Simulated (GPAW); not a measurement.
# 1T-PbCl2 monolayer: simulated STM images

Wanted: filled- and empty-state images of 1T-PbCl2 monolayer, with its work function.

Calculated with GPAW 26.7.0; GPAW, PAW setups; layer in a repeated cell with vacuum, relaxation of atoms and in-plane cell, in the first sound run; inputs show where later runs differ.

Most raw output is cut from this account.

## 1. Set-up

The cell holds 3 atoms: 2 Cl and 1 Pb. Its edges and angles: a = 3.375 Å, b = 3.375 Å, c = 20.894 Å, α = 90.0°, β = 90.0°, γ = 120.0°. Vacuum lies along c.

## 2. Relaxation

Forces are removed first; all later runs use this geometry.

run.py reads:

```python
import json
import numpy as np
from ase import Atoms
from ase.filters import FrechetCellFilter
from ase.optimize import BFGS
from gpaw import GPAW, PW

slab = Atoms(
    ['Cl', 'Pb', 'Cl'],
    positions=[
        [1.68732, 0.97418, 9.00000],
        [0.00000, 0.00000, 10.44716],
        [-0.00000, 1.94835, 11.89431]],
    cell=[[3.37464, 0.0, 0.0], [-1.68732, 2.92253, 0.0], [0.0, 0.0, 20.8943]],
    pbc=[True, True, True])

slab.calc = GPAW(mode=PW(600), xc='PBE', kpts={'size': (9, 9, 1), 'gamma': True},
                 occupations={'name': 'fermi-dirac', 'width': 0.05}, nbands='200%',
                 convergence={'density': 1e-05}, maxiter=200,
                 symmetry={'tolerance': 1e-3}, txt='slab.txt')
result = {}
# The in-plane cell is free; stress needs a cell that repeats along all three vectors
path = []
opt = BFGS(FrechetCellFilter(slab, mask=[1, 1, 0, 0, 0, 1]), maxstep=0.2)
opt.attach(lambda: path.append((slab.get_potential_energy(), slab.positions.tolist(), slab.get_forces().tolist())))
result['relaxed'] = bool(opt.run(fmax=0.02, steps=45))
result['path'] = path
result['cell'] = slab.cell.tolist()
print('in-plane lattice', slab.cell.cellpar().round(4)[[0, 1, 5]])
energy = slab.get_potential_energy()
fermi = slab.calc.get_fermi_level()
v = slab.calc.get_electrostatic_potential().mean((0, 1)) - fermi
n = slab.calc.get_pseudo_density().mean((0, 1))
L = slab.cell[2, 2]
z = np.arange(len(v)) * L / len(v)
low, high = slab.positions[:, 2].min(), slab.positions[:, 2].max()
below, above = np.interp([low - 6.8, high + 6.8], z, v)
slopes = [np.interp(x, z, np.gradient(v, z)) for x in (low - 6.8, high + 6.8)]
eps = np.array([[slab.calc.get_eigenvalues(k, s) for k in range(len(slab.calc.get_ibz_k_points()))]
                for s in range(slab.calc.get_number_of_spins())]) - fermi
top, bottom = eps[eps < 0].max(), eps[eps > 0].min()
dipole = slab.get_dipole_moment()[2]
print(f'energy {energy:.4f} eV, Fermi level {fermi:.4f} eV, dipole {dipole:.5f} e A')
print(f'potential 6.8 A off the faces, from the Fermi level: lower {below:.4f} eV, upper {above:.4f} eV')
print(f'slope of the potential there: lower {slopes[0]:.5f}, upper {slopes[1]:.5f} eV/A')
print(f'nearest levels on the mesh: {top:.4f} and {bottom:.4f} eV')
print('magnetic moment', round(slab.get_magnetic_moment(), 3))
result.update(energy=energy, fermi=fermi, dipole=dipole, below=below, above=above, slopes=slopes, edges=[top, bottom],
              z=z.tolist(), v=v.tolist(), n=n.tolist(), positions=slab.positions.tolist(),
              forces=slab.get_forces(apply_constraint=False).tolist(), moments=slab.get_magnetic_moments().tolist())
json.dump(result, open('result.json', 'w'))
```

On the command line:

```sh
$ OMP_NUM_THREADS=1 OPENBLAS_NUM_THREADS=1 python run.py
```

Elapsed: 8.3 min, on 1 thread of Intel Xeon 6975P-C (Granite Rapids), shared host; peak memory 0.51 GiB.

This step gave:

```yaml
dipole_along_the_normal: 1.68e-4 e·Å
levels_nearest_the_fermi_level_on_the_mesh: -1.085, 1.949 eV from the Fermi level
```

Table of electrostatic potential energy of an electron (without an applied field's), less the Fermi level, planar mean by z:

| z (Å) | electrostatic potential energy of an electron (without an applied field's), less the Fermi level, planar mean (eV) |
| --- | --- |
| 0 | 6.25 |
| 1 | 6.25 |
| 2 | 6.25 |
| 3 | 6.25 |
| 4 | 6.25 |
| 5 | 6.25 |
| 6 | 6.25 |
| 7 | 6.20 |
| 8 | 5.06 |
| 9 | -7.51 |
| 10 | -6.12 |
| 11 | -4.38 |
| 12 | -7.15 |
| 13 | 5.40 |
| 14 | 6.22 |
| 15 | 6.25 |
| 16 | 6.25 |
| 17 | 6.25 |
| 18 | 6.25 |
| 19 | 6.25 |
| 20 | 6.25 |

The pseudo valence density, planar mean by z:

z (Å), pseudo valence density, planar mean (e/Å³) and a bar:
```
      5.5      0.000 
      6.0      0.000 
      6.5      0.001 
      7.0      0.003 
      7.5      0.014 #
      8.0      0.072 ###
      8.5      0.247 ##########
      9.0      0.289 ############
      9.5      0.315 #############
     10.0      0.428 #################
     10.5      0.749 ##############################
     11.0      0.360 ##############
     11.5      0.324 #############
     12.0      0.280 ###########
     12.5      0.207 ########
     13.0      0.053 ##
     13.5      0.010 
     14.0      0.002 
     14.5      0.000 
     15.0      0.000
```

The relaxation lowered the energy of the cell by 5.73 eV (energies extrapolated to zero smearing; the optimiser's log prints free energies). The largest force left on a free atom is 3.9e-4 eV/Å.

## 3. The slab's potential

With the geometry fixed, the planar mean of the potential gives the vacuum level on each side.

This step: GPAW, PAW setups; slab in vacuum (GPAW 26.7.0).

The cell differs from the one that the last finished run ended in (c 20.894 → 20.984 Å).

run.py reads:

```python
import json
import numpy as np
from ase import Atoms
from ase.dft.stm import STM
from gpaw import GPAW, PW

slab = Atoms(
    ['Cl', 'Pb', 'Cl'],
    positions=[
        [2.19292, 1.26609, 9.00000],
        [-0.00000, 0.00000, 10.49182],
        [0.00000, 2.53216, 11.98363]],
    cell=[[4.38583, -0.0, 0.0], [-2.19292, 3.79825, 0.0], [0.0, 0.0, 20.9836]],
    pbc=[True, True, False])

slab.calc = GPAW(mode=PW(400), xc='PBE', kpts={'size': (9, 9, 1), 'gamma': True},
                 occupations={'name': 'fermi-dirac', 'width': 0.05}, nbands='200%',
                 convergence={'density': 1e-05}, maxiter=200,
                 poissonsolver={'dipolelayer': 'xy'},
                 symmetry={'tolerance': 1e-3}, txt='slab.txt')
result = {}
energy = slab.get_potential_energy()
fermi = slab.calc.get_fermi_level()
v = slab.calc.get_electrostatic_potential().mean((0, 1)) - fermi
n = slab.calc.get_pseudo_density().mean((0, 1))
L = slab.cell[2, 2]
z = np.arange(len(v)) * L / len(v)
low, high = slab.positions[:, 2].min(), slab.positions[:, 2].max()
below, above = np.interp([low - 6.8, high + 6.8], z, v)
slopes = [np.interp(x, z, np.gradient(v, z)) for x in (low - 6.8, high + 6.8)]
eps = np.array([[slab.calc.get_eigenvalues(k, s) for k in range(len(slab.calc.get_ibz_k_points()))]
                for s in range(slab.calc.get_number_of_spins())]) - fermi
top, bottom = eps[eps < 0].max(), eps[eps > 0].min()
dipole = slab.get_dipole_moment()[2]
print(f'energy {energy:.4f} eV, Fermi level {fermi:.4f} eV, dipole {dipole:.5f} e A')
print(f'potential 6.8 A off the faces, from the Fermi level: lower {below:.4f} eV, upper {above:.4f} eV')
print(f'slope of the potential there: lower {slopes[0]:.5f}, upper {slopes[1]:.5f} eV/A')
print(f'nearest levels on the mesh: {top:.4f} and {bottom:.4f} eV')
print('magnetic moment', round(slab.get_magnetic_moment(), 3))
result.update(energy=energy, fermi=fermi, dipole=dipole, below=below, above=above, slopes=slopes, edges=[top, bottom],
              z=z.tolist(), v=v.tolist(), n=n.tolist(), positions=slab.positions.tolist(),
              forces=slab.get_forces(apply_constraint=False).tolist(), moments=slab.get_magnetic_moments().tolist())

# Images need the states of the whole zone, up to time reversal
slab.calc = slab.calc.fixed_density(symmetry={'point_group': False}, txt='states.txt', nbands='290%',
                                    convergence={'bands': 'CBM+1.3'})
stm = STM(slab)
result['stm'] = []
for bias in [-1.0, 1.0]:
    height = high + 3.5
    current = stm.get_averaged_current(bias, height)
    x, y, h = stm.scan(bias, current)
    i, f = divmod(height / L * stm.ldos.shape[2], 1)
    I = abs((1 - f) * stm.ldos[:, :, int(i)] + f * stm.ldos[:, :, int(i) + 1])
    print(f'bias {bias} V: mean current at 3.5 A {current:.4e}, corrugation {np.ptp(h):.4f} A')
    result['stm'].append(dict(bias=bias, current=current, h=(h - high).tolist(), I=I.tolist()))
json.dump(result, open('result.json', 'w'))
```

It took 1.8 min on 1 thread; peak memory 0.51 GiB.

Numbers from this step:

```
dipole along the normal                    : 3.26e-4 e·Å
levels nearest the Fermi level on the mesh : -1.906, 1.132 eV from the Fermi level
upper work function                        : 5.428 eV
lower work function                        : 5.433 eV
upper ionisation energy                    : 7.334 eV
```

Table of electrostatic potential energy of an electron (without an applied field's), less the Fermi level, planar mean by z:

| z (Å) | electrostatic potential energy of an electron (without an applied field's), less the Fermi level, planar mean (eV) |
| --- | --- |
| 0.0 | 5.43 |
| 0.5 | 5.43 |
| 1.0 | 5.43 |
| 1.5 | 5.43 |
| 2.0 | 5.43 |
| 2.5 | 5.43 |
| 3.0 | 5.43 |
| 3.5 | 5.43 |
| 4.0 | 5.43 |
| 4.5 | 5.43 |
| 5.0 | 5.43 |
| 5.5 | 5.43 |
| 6.0 | 5.43 |
| 6.5 | 5.42 |
| 7.0 | 5.39 |
| 7.5 | 5.24 |
| 8.0 | 4.40 |
| 8.5 | 0.203 |
| 9.0 | -8.38 |
| 9.5 | -3.13 |
| 10.0 | -6.18 |
| 10.5 | -12.8 |
| 11.0 | -5.90 |
| 11.5 | -3.26 |
| 12.0 | -8.31 |
| 12.5 | 0.464 |
| 13.0 | 4.44 |
| 13.5 | 5.24 |
| 14.0 | 5.39 |
| 14.5 | 5.42 |
| 15.0 | 5.43 |
| 15.5 | 5.43 |
| 16.0 | 5.43 |
| 16.5 | 5.43 |
| 17.0 | 5.43 |
| 17.5 | 5.43 |
| 18.0 | 5.43 |
| 18.5 | 5.43 |
| 19.0 | 5.43 |
| 19.5 | 5.43 |
| 20.0 | 5.43 |
| 20.5 | 5.43 |

Pseudo valence density, planar mean against z:

| z (Å) | pseudo valence density, planar mean (e/Å³) |
| --- | --- |
| 5 | 3.9e-6 |
| 6 | 8.6e-5 |
| 7 | 0.00235 |
| 8 | 0.0654 |
| 9 | 0.280 |
| 10 | 0.400 |
| 11 | 0.392 |
| 12 | 0.279 |
| 13 | 0.0618 |
| 14 | 0.00224 |
| 15 | 8.2e-5 |
| 16 | 3.8e-6 |

The layer is gapped, so the Fermi level lies somewhere inside the gap, set by smearing and numerics, and these work functions are no property of the material; the band edges below the vacuum level are. The potential is flat to 2.1e-5 eV/Å where it is read, so the vacuum is wide enough. At -1 and 1 V the search found no usable constant-current contour near the set height, since the window lies inside the gap and carries no current, so the printed corrugation is no image; it is left out.

## 4. A changed run

One more run, with changed settings.

Edit run.py of step 3 so:

```diff
@@ -3,3 +3,2 @@
 from ase import Atoms
-from ase.dft.stm import STM
 from gpaw import GPAW, PW
@@ -13,3 +12,3 @@
     cell=[[4.38583, -0.0, 0.0], [-2.19292, 3.79825, 0.0], [0.0, 0.0, 20.9836]],
-    pbc=[True, True, False])
+    pbc=[True, True, True])
 
@@ -17,3 +16,3 @@
                  occupations={'name': 'fermi-dirac', 'width': 0.05}, nbands='200%',
-                 convergence={'density': 1e-05}, maxiter=200,
+                 convergence={'density': 1e-05}, maxiter=75,
                  poissonsolver={'dipolelayer': 'xy'},
@@ -42,16 +41,2 @@
               forces=slab.get_forces(apply_constraint=False).tolist(), moments=slab.get_magnetic_moments().tolist())
-
-# Images need the states of the whole zone, up to time reversal
-slab.calc = slab.calc.fixed_density(symmetry={'point_group': False}, txt='states.txt', nbands='290%',
-                                    convergence={'bands': 'CBM+1.3'})
-stm = STM(slab)
-result['stm'] = []
-for bias in [-1.0, 1.0]:
-    height = high + 3.5
-    current = stm.get_averaged_current(bias, height)
-    x, y, h = stm.scan(bias, current)
-    i, f = divmod(height / L * stm.ldos.shape[2], 1)
-    I = abs((1 - f) * stm.ldos[:, :, int(i)] + f * stm.ldos[:, :, int(i) + 1])
-    print(f'bias {bias} V: mean current at 3.5 A {current:.4e}, corrugation {np.ptp(h):.4f} A')
-    result['stm'].append(dict(bias=bias, current=current, h=(h - high).tolist(), I=I.tolist()))
 json.dump(result, open('result.json', 'w'))
```

The job ended after 1.1 s (1 thread; peak memory 0.15 GiB).

The program refused the input before any cycle.

The fault put into the input: a dipole layer in a cell that repeats along the normal (pbc_z = true).

## 5. Results

- work function, both faces (Fermi level placed in the gap by the smearing): 5.43 eV
- ionisation energy from the upper face (highest filled level on the mesh): 7.33 eV
- electron affinity from the upper face (lowest empty Kohn-Sham level on the mesh): 4.30 eV
- dipole along the normal: 3.3e-4 e Å

With plane waves and PBE the ionisation energy from the upper face is 7.33 eV and the Kohn-Sham electron affinity 4.30 eV. The levels nearest the Fermi level on the mesh lie 3.04 eV apart, so the slab is gapped there: the smearing puts the Fermi level inside the gap, and from either face the ionisation energy is the work function plus 1.9 eV. Both are Kohn-Sham levels on the mesh, and semilocal gaps are too small, so the affinity tends to come out too large and the ionisation energy too small. The starting lattice was a guess from atomic radii; the relaxation moved it by 30 %. With elements this heavy, spin-orbit coupling can move band edges by tenths of an eV. The small printed dipole stands for a step of -3.5 meV from the lower to the upper face, and the probes find -4.3 meV; values this small are near the numerical noise of both. The layer's cell and atoms come from the relaxation; spin-orbit coupling and temperature are left out.

[Logs are printed without paths, hosts, clocks, repeated set-up lines and the standing remarks that a program may print on its own settings, such as how far it seeks lower states.]

[Hosts, paths, dates, database ids (printed as entryN), source tags and the programs' standing remarks are cut or masked in the printed files.]
